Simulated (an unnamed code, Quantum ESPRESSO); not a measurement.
# Band line-up of the GaP/Si(110) superlattice, 5 + 5 layers, a = 5.38 Å, part 3 of 7

Aim: valence and conduction offsets of the GaP/Si(110) superlattice, 5 + 5 layers, a = 5.38 Å from the line-up of mean potentials.

Quantum ESPRESSO 7.5; plane-wave DFT, LDA, GBRV ultrasoft pseudopotentials; cross-check by the unnamed code with PAW datasets.

So far. Step 3 (Ground state of bulk GaP): The run needed 9 iterations to bring the estimated error under 1e-07 Ry.

### 7. Self-consistent run of bulk Si

System of this step: Si, diamond at a = 5.38 Å. The structure is cubic, space group Fd-3m (No. 227). Conventional cell: a = 5.380 Å, b = 5.380 Å, c = 5.380 Å, α = 90.00°, β = 90.00°, γ = 90.00°. Nearest to Si lie 4 Si at 2.33 Å.

The input, b.in:

```
&control
  prefix = 'b'
  outdir = './out'
  pseudo_dir = './pseudo'
  calculation = 'scf'
  tprnfor = .true.
/
&system
  ibrav = 0
  nat = 4
  ntyp = 1
  ecutwfc = 40
  ecutrho = 200
  occupations = 'smearing'
  smearing = 'fd'
  degauss = 0.002
/
&electrons
  conv_thr = 1e-07
  mixing_beta = 0.5
  electron_maxstep = 120
/
ATOMIC_SPECIES
  Si  28.0850  si_lda_v1.uspp.F.UPF
CELL_PARAMETERS angstrom
  5.38000000000000 0.00000000000000 0.00000000000000
  0.00000000000000 3.80423448278363 0.00000000000000
  0.00000000000000 0.00000000000000 3.80423448278363
ATOMIC_POSITIONS crystal
  Si  0.000000000000 0.000000000000 0.000000000000
  Si  0.250000000000 0.500000000000 0.000000000000
  Si  0.500000000000 0.500000000000 0.500000000000
  Si  0.750000000000 0.000000000000 0.500000000000
K_POINTS automatic
  6 8 8 0 0 0
```

Command:

```console
OMP_NUM_THREADS=1 mpirun -n 4 pw.x -nk 4 -in b.in > b.out
```

The log of the run:

```text
[banner, memory and clock lines left out]
Program PWSCF v.7.5 starts

          URL

     Found identity + ( -0.5000  0.5000  0.5000) symmetry
     This is a supercell, fractional translations are disabled
     Message from routine setup:
     using ibrav=0 with symmetry is DISCOURAGED, use correct ibrav instead

     G-vector sticks info

     bravais-lattice index     =            0
     lattice parameter (alat)  =      10.1667  a.u.
     unit-cell volume          =     525.4283 (a.u.)^3
     number of atoms/cell      =            4
     number of atomic types    =            1
     number of electrons       =        16.00
     number of Kohn-Sham states=           12
     kinetic-energy cutoff     =      40.0000  Ry
     charge density cutoff     =     200.0000  Ry
     scf convergence threshold =      1.0E-07
     mixing beta               =       0.5000
     number of iterations used =            8  plain     mixing
     Exchange-correlation= SLA  PZ   NOGX NOGC
                           (   1   1   0   0   0   0   0)

     celldm(1)=  10.166727  celldm(2)=   0.000000  celldm(3)=   0.000000
     celldm(4)=   0.000000  celldm(5)=   0.000000  celldm(6)=   0.000000

     crystal axes: (cart. coord. in units of alat)
               a(1) = (   1.000000   0.000000   0.000000 )
               a(2) = (   0.000000   0.707107   0.000000 )
               a(3) = (   0.000000   0.000000   0.707107 )

     reciprocal axes: (cart. coord. in units 2 pi/alat)
               b(1) = (  1.000000  0.000000  0.000000 )
               b(2) = (  0.000000  1.414214  0.000000 )
               b(3) = (  0.000000  0.000000  1.414214 )

     PseudoPot. # 1 for Si read from file:
     ./pseudo/si_lda_v1.uspp.F.UPF
     Pseudo is Ultrasoft + core correction, Zval =  4.0
     Generated by new atomic code, or converted to UPF format
     Using radial grid of  899 points,  6 beta functions with:
                l(1) =   0
                l(2) =   0
                l(3) =   1
                l(4) =   1
                l(5) =   2
                l(6) =   2
     Q(r) pseudized with  8 coefficients,  rinner =    0.900   0.900   0.900
                                                       0.900   0.900

     atomic species   valence    mass     pseudopotential
     Si                4.00    28.08500     Si( 1.00)

      8 Sym. Ops. (no inversion) found

   Cartesian axes

     site n.     atom                  positions (alat units)
         1        Si     tau(   1) = (   0.0000000   0.0000000   0.0000000  )
         2        Si     tau(   2) = (   0.2500000   0.3535534   0.0000000  )
         3        Si     tau(   3) = (   0.5000000   0.3535534   0.3535534  )
         4        Si     tau(   4) = (   0.7500000   0.0000000   0.3535534  )

     number of k points=    60  Fermi-Dirac smearing, width (Ry)=  0.0020
                       cart. coord. in units 2pi/alat
        k(    1) = (   0.0000000   0.0000000   0.0000000), wk =   0.0052083
        k(    2) = (   0.0000000   0.0000000   0.1767767), wk =   0.0208333
        k(    3) = (   0.0000000   0.0000000   0.3535534), wk =   0.0208333
        k(    4) = (   0.0000000   0.0000000   0.5303301), wk =   0.0208333
        k(    5) = (   0.0000000   0.0000000  -0.7071068), wk =   0.0104167
        k(    6) = (   0.0000000   0.1767767   0.1767767), wk =   0.0208333
        k(    7) = (   0.0000000   0.1767767   0.3535534), wk =   0.0416667
        k(    8) = (   0.0000000   0.1767767   0.5303301), wk =   0.0416667
        k(    9) = (   0.0000000   0.1767767  -0.7071068), wk =   0.0208333
        k(   10) = (   0.0000000   0.3535534   0.3535534), wk =   0.0208333
        k(   11) = (   0.0000000   0.3535534   0.5303301), wk =   0.0416667
        k(   12) = (   0.0000000   0.3535534  -0.7071068), wk =   0.0208333
        k(   13) = (   0.0000000   0.5303301   0.5303301), wk =   0.0208333
        k(   14) = (   0.0000000   0.5303301  -0.7071068), wk =   0.0208333
        k(   15) = (   0.0000000  -0.7071068  -0.7071068), wk =   0.0052083
        k(   16) = (   0.1666667   0.0000000   0.0000000), wk =   0.0104167
        k(   17) = (   0.1666667   0.0000000   0.1767767), wk =   0.0416667
        k(   18) = (   0.1666667   0.0000000   0.3535534), wk =   0.0416667
        k(   19) = (   0.1666667   0.0000000   0.5303301), wk =   0.0416667
        k(   20) = (   0.1666667   0.0000000  -0.7071068), wk =   0.0208333
        k(   21) = (   0.1666667   0.1767767   0.1767767), wk =   0.0416667
        k(   22) = (   0.1666667   0.1767767   0.3535534), wk =   0.0833333
        k(   23) = (   0.1666667   0.1767767   0.5303301), wk =   0.0833333
        k(   24) = (   0.1666667   0.1767767  -0.7071068), wk =   0.0416667
        k(   25) = (   0.1666667   0.3535534   0.3535534), wk =   0.0416667
        k(   26) = (   0.1666667   0.3535534   0.5303301), wk =   0.0833333
        k(   27) = (   0.1666667   0.3535534  -0.7071068), wk =   0.0416667
        k(   28) = (   0.1666667   0.5303301   0.5303301), wk =   0.0416667
        k(   29) = (   0.1666667   0.5303301  -0.7071068), wk =   0.0416667
        k(   30) = (   0.1666667  -0.7071068  -0.7071068), wk =   0.0104167
        k(   31) = (   0.3333333   0.0000000   0.0000000), wk =   0.0104167
        k(   32) = (   0.3333333   0.0000000   0.1767767), wk =   0.0416667
        k(   33) = (   0.3333333   0.0000000   0.3535534), wk =   0.0416667
        k(   34) = (   0.3333333   0.0000000   0.5303301), wk =   0.0416667
        k(   35) = (   0.3333333   0.0000000  -0.7071068), wk =   0.0208333
        k(   36) = (   0.3333333   0.1767767   0.1767767), wk =   0.0416667
        k(   37) = (   0.3333333   0.1767767   0.3535534), wk =   0.0833333
        k(   38) = (   0.3333333   0.1767767   0.5303301), wk =   0.0833333
        k(   39) = (   0.3333333   0.1767767  -0.7071068), wk =   0.0416667
        k(   40) = (   0.3333333   0.3535534   0.3535534), wk =   0.0416667
        k(   41) = (   0.3333333   0.3535534   0.5303301), wk =   0.0833333
        k(   42) = (   0.3333333   0.3535534  -0.7071068), wk =   0.0416667
        k(   43) = (   0.3333333   0.5303301   0.5303301), wk =   0.0416667
        k(   44) = (   0.3333333   0.5303301  -0.7071068), wk =   0.0416667
        k(   45) = (   0.3333333  -0.7071068  -0.7071068), wk =   0.0104167
        k(   46) = (  -0.5000000   0.0000000   0.0000000), wk =   0.0052083
        k(   47) = (  -0.5000000   0.0000000   0.1767767), wk =   0.0208333
        k(   48) = (  -0.5000000   0.0000000   0.3535534), wk =   0.0208333
        k(   49) = (  -0.5000000   0.0000000   0.5303301), wk =   0.0208333
[...]
8.5448   8.6563   9.8879  10.7031

          k = 0.1667 0.1768 0.5303 (  2242 PWs)   bands (ev):

    -4.3858  -2.7508  -0.5258   1.3749   2.3675   3.8248   4.0924   4.7341
     8.4943   9.2107   9.8473  10.2148

          k = 0.1667 0.1768-0.7071 (  2250 PWs)   bands (ev):

    -3.5485  -3.5484   0.2021   0.2021   3.0858   3.0858   4.3577   4.3578
     8.9193   8.9193   9.8412   9.8412

          k = 0.1667 0.3536 0.3536 (  2244 PWs)   bands (ev):

    -4.6322  -2.2382  -0.6889   1.9386   2.3555   3.1138   3.8945   4.6327
     8.0139   9.5573   9.7569  10.7349

          k = 0.1667 0.3536 0.5303 (  2238 PWs)   bands (ev):

    -3.9730  -2.3440  -0.6991   1.1935   2.0500   3.4577   3.4714   4.0687
     7.6863   8.3786   9.3694  10.8735

          k = 0.1667 0.3536-0.7071 (  2240 PWs)   bands (ev):

    -3.1310  -3.1310   0.0554   0.0554   2.6753   2.6753   3.8466   3.8466
     7.6926   7.6926   9.9095   9.9095

          k = 0.1667 0.5303 0.5303 (  2243 PWs)   bands (ev):

    -3.3082  -1.8373  -1.1991   0.4123   2.0520   3.1960   3.5138   3.5769
     7.3762   7.4699   8.2447   9.5550

          k = 0.1667 0.5303-0.7071 (  2244 PWs)   bands (ev):

    -2.4549  -2.4549  -0.6080  -0.6080   2.5937   2.5937   3.5634   3.5634
     7.1504   7.1504   8.5011   8.5011

          k = 0.1667-0.7071-0.7071 (  2260 PWs)   bands (ev):

    -1.5677  -1.5677  -1.5677  -1.5676   3.0451   3.0451   3.0451   3.0451
     7.5024   7.5024   7.5024   7.5024

          k = 0.3333 0.0000 0.0000 (  2248 PWs)   bands (ev):

    -5.3582  -3.9036   1.2577   3.8199   3.8199   4.2696   5.0724   5.0724
     6.9003   7.9299   8.1605  10.6066

          k = 0.3333 0.0000 0.1768 (  2237 PWs)   bands (ev):

    -5.2235  -3.7906   1.0117   3.3143   3.3568   3.9218   5.1270   5.2911
     7.4338   8.5384   8.8785   9.7707

          k = 0.3333 0.0000 0.3536 (  2237 PWs)   bands (ev):

    -4.8292  -3.4936   0.1783   1.8100   3.1996   4.2116   5.2428   5.4146
     7.9488   8.3878   9.6242  10.0600

          k = 0.3333 0.0000 0.5303 (  2252 PWs)   bands (ev):

    -4.2173  -3.2392  -0.6336   0.4394   3.6445   4.6302   5.1177   5.2693
     8.0311   8.3999   9.6987   9.7855

          k = 0.3333 0.0000-0.7071 (  2254 PWs)   bands (ev):

    -3.5364  -3.5364  -0.5269  -0.5269   4.3807   4.3807   5.0465   5.0465
     8.3715   8.3715   9.6281   9.6296

          k = 0.3333 0.1768 0.1768 (  2242 PWs)   bands (ev):

    -5.0886  -3.6761   0.8682   2.9876   3.0507   3.8528   4.2074   5.7686
     8.2878   9.2283   9.2383   9.5319

          k = 0.3333 0.1768 0.3536 (  2239 PWs)   bands (ev):

    -4.6936  -3.3731   0.1957   1.8338   2.7262   4.0755   4.1115   5.5634
     9.0085   9.0227   9.7604  10.0302

          k = 0.3333 0.1768 0.5303 (  2245 PWs)   bands (ev):

    -4.0802  -3.1057  -0.5769   0.4989   3.1269   4.3118   4.4123   4.9067
     8.6288   8.9550   9.5283   9.6067

          k = 0.3333 0.1768-0.7071 (  2246 PWs)   bands (ev):

    -3.3967  -3.3967  -0.4653  -0.4653   3.8454   3.8454   4.6311   4.6311
     8.4499   8.4499   9.8731   9.8731

          k = 0.3333 0.3536 0.3536 (  2244 PWs)   bands (ev):

    -4.2962  -3.0467   0.0161   1.5664   2.0027   3.0941   4.1629   4.9980
     8.7564   9.4777   9.6551  10.9273

          k = 0.3333 0.3536 0.5303 (  2248 PWs)   bands (ev):

    -3.6769  -2.7227  -0.5259   0.5473   2.1086   3.0154   4.2518   4.2557
     7.9759   8.7548  10.2340  10.8770

          k = 0.3333 0.3536-0.7071 (  2248 PWs)   bands (ev):

    -2.9836  -2.9836  -0.3862  -0.3862   2.6855   2.6855   4.1085   4.1085
     8.0219   8.0219  11.0728  11.0728

          k = 0.3333 0.5303 0.5303 (  2251 PWs)   bands (ev):

    -3.0422  -2.2157  -0.8016   0.1109   1.7499   2.4670   3.4455   3.8620
     7.7062   8.9777   9.5779  11.0876

          k = 0.3333 0.5303-0.7071 (  2246 PWs)   bands (ev):

    -2.3207  -2.3207  -0.6843  -0.6843   2.1528   2.1528   3.3174   3.3174
     8.2173   8.2173  10.1071  10.1071

          k = 0.3333-0.7071-0.7071 (  2252 PWs)   bands (ev):

    -1.4780  -1.4780  -1.4780  -1.4779   2.5269   2.5269   2.5269   2.5269
     8.9695   8.9695   8.9695   8.9695

          k =-0.5000 0.0000 0.0000 (  2236 PWs)   bands (ev):

    -4.7459  -4.7459   2.7756   2.7756   4.3590   4.3590   4.3590   4.3590
     7.3255   7.3255   9.3399   9.3399

          k =-0.5000 0.0000 0.1768 (  2232 PWs)   bands (ev):

    -4.6188  -4.6188   2.2027   2.2027   4.2358   4.2358   4.4448   4.4449
     7.9417   7.9417   9.8880   9.8880

          k =-0.5000 0.0000 0.3536 (  2238 PWs)   bands (ev):

    -4.2563  -4.2563   0.9267   0.9267   4.4241   4.4241   4.6749   4.6749
     8.4946   8.4946   9.9464   9.9464

          k =-0.5000 0.0000 0.5303 (  2252 PWs)   bands (ev):

    -3.7508  -3.7508  -0.2724  -0.2724   4.8339   4.8339   4.9498   4.9499
     8.2243   8.2243   9.5050   9.5050

          k =-0.5000 0.0000-0.7071 (  2208 PWs)   bands (ev):

    -3.4456  -3.4456  -0.8232  -0.8232   5.0829   5.0829   5.0830   5.0830
     7.8277   7.8277   9.5931   9.5932

          k =-0.5000 0.1768 0.1768 (  2230 PWs)   bands (ev):

    -4.4913  -4.4912   1.9748   1.9748   3.4945   3.4945   4.8377   4.8377
     8.6919   8.6919  10.2116  10.2119

          k =-0.5000 0.1768 0.3536 (  2234 PWs)   bands (ev):

    -4.1269  -4.1269   0.9593   0.9593   3.3736   3.3736   5.0390   5.0390
     9.2134   9.2134   9.6178   9.6179

          k =-0.5000 0.1768 0.5303 (  2262 PWs)   bands (ev):

    -3.6168  -3.6168  -0.1995  -0.1995   3.7754   3.7754   5.0113   5.0113
     8.6395   8.6395   9.8813   9.8814

          k =-0.5000 0.1768-0.7071 (  2248 PWs)   bands (ev):

    -3.3065  -3.3065  -0.7478  -0.7478   4.1203   4.1203   4.8152   4.8152
     8.5919   8.5919   9.4018   9.4018

          k =-0.5000 0.3536 0.3536 (  2250 PWs)   bands (ev):

    -3.7554  -3.7554   0.7600   0.7600   2.4167   2.4167   4.9451   4.9451
     8.6897   8.6897  11.1054  11.1056

          k =-0.5000 0.3536 0.5303 (  2260 PWs)   bands (ev):

    -3.2275  -3.2275  -0.0840  -0.0840   2.4837   2.4837   4.4568   4.4568
     8.7025   8.7025  10.3809  10.3809

          k =-0.5000 0.3536-0.7071 (  2236 PWs)   bands (ev):

    -2.8960  -2.8960  -0.6040  -0.6040   2.7534   2.7534   4.0751   4.0751
     9.3448   9.3449   9.3514   9.3514

          k =-0.5000 0.5303 0.5303 (  2240 PWs)   bands (ev):

    -2.6492  -2.6491  -0.3371  -0.3371   1.9215   1.9215   3.6317   3.6317
     9.0981   9.0981  10.8160  10.8160

          k =-0.5000 0.5303-0.7071 (  2252 PWs)   bands (ev):

    -2.2417  -2.2416  -0.7436  -0.7435   2.0317   2.0317   3.1257   3.1257
     9.7569   9.7569  10.1056  10.1057

          k =-0.5000-0.7071-0.7071 (  2248 PWs)   bands (ev):

    -1.4293  -1.4292  -1.4292  -1.4292   2.3061   2.3061   2.3061   2.3061
    10.4926  10.4926  10.4926  11.3280

     the Fermi energy is     6.5203 ev

!    total energy              =     -38.52082457 Ry
     estimated scf accuracy    <          8.3E-10 Ry
     smearing contrib. (-TS)   =      -0.00000023 Ry
     internal energy E=F+TS    =     -38.52082434 Ry

     The total energy is F=E-TS. E is the sum of the following terms:
     one-electron contribution =      10.51900754 Ry
     hartree contribution      =       2.18058790 Ry
     xc contribution           =     -17.31028427 Ry
     ewald contribution        =     -33.91013550 Ry

     convergence has been achieved in   7 iterations

     Forces acting on atoms (cartesian axes, Ry/au):

     atom    1 type  1   force =     0.00000000    0.00000000    0.00000000
     atom    2 type  1   force =     0.00000558    0.00000000    0.00000000
     atom    3 type  1   force =     0.00000000    0.00000000    0.00000000
     atom    4 type  1   force =    -0.00000558    0.00000000    0.00000000

     Total force =     0.000008     Total SCF correction =     0.000006
     SCF correction compared to forces is large: reduce conv_thr to get better values

     XML data file, charge density, pseudopotentials, collected wavefunctions

```

Numbers from this step:

- free energy: -524.1025 eV
- Fermi energy: 6.520 eV

(Part 3 of 7 ends here.)

[Logs are printed without paths, hosts, clocks, repeated set-up lines and the standing remarks that a program may print on its own settings, such as how far it seeks lower states.]

[Hosts, paths, dates, database ids (printed as entryN), source tags and the programs' standing remarks are cut or masked in the printed files.]

[Maps of the electrostatic potential energy from the unnamed code leave out the sawtooth potential of an applied field or a dipole correction, so their vacuum need not be flat; planar profiles and work functions include it.]
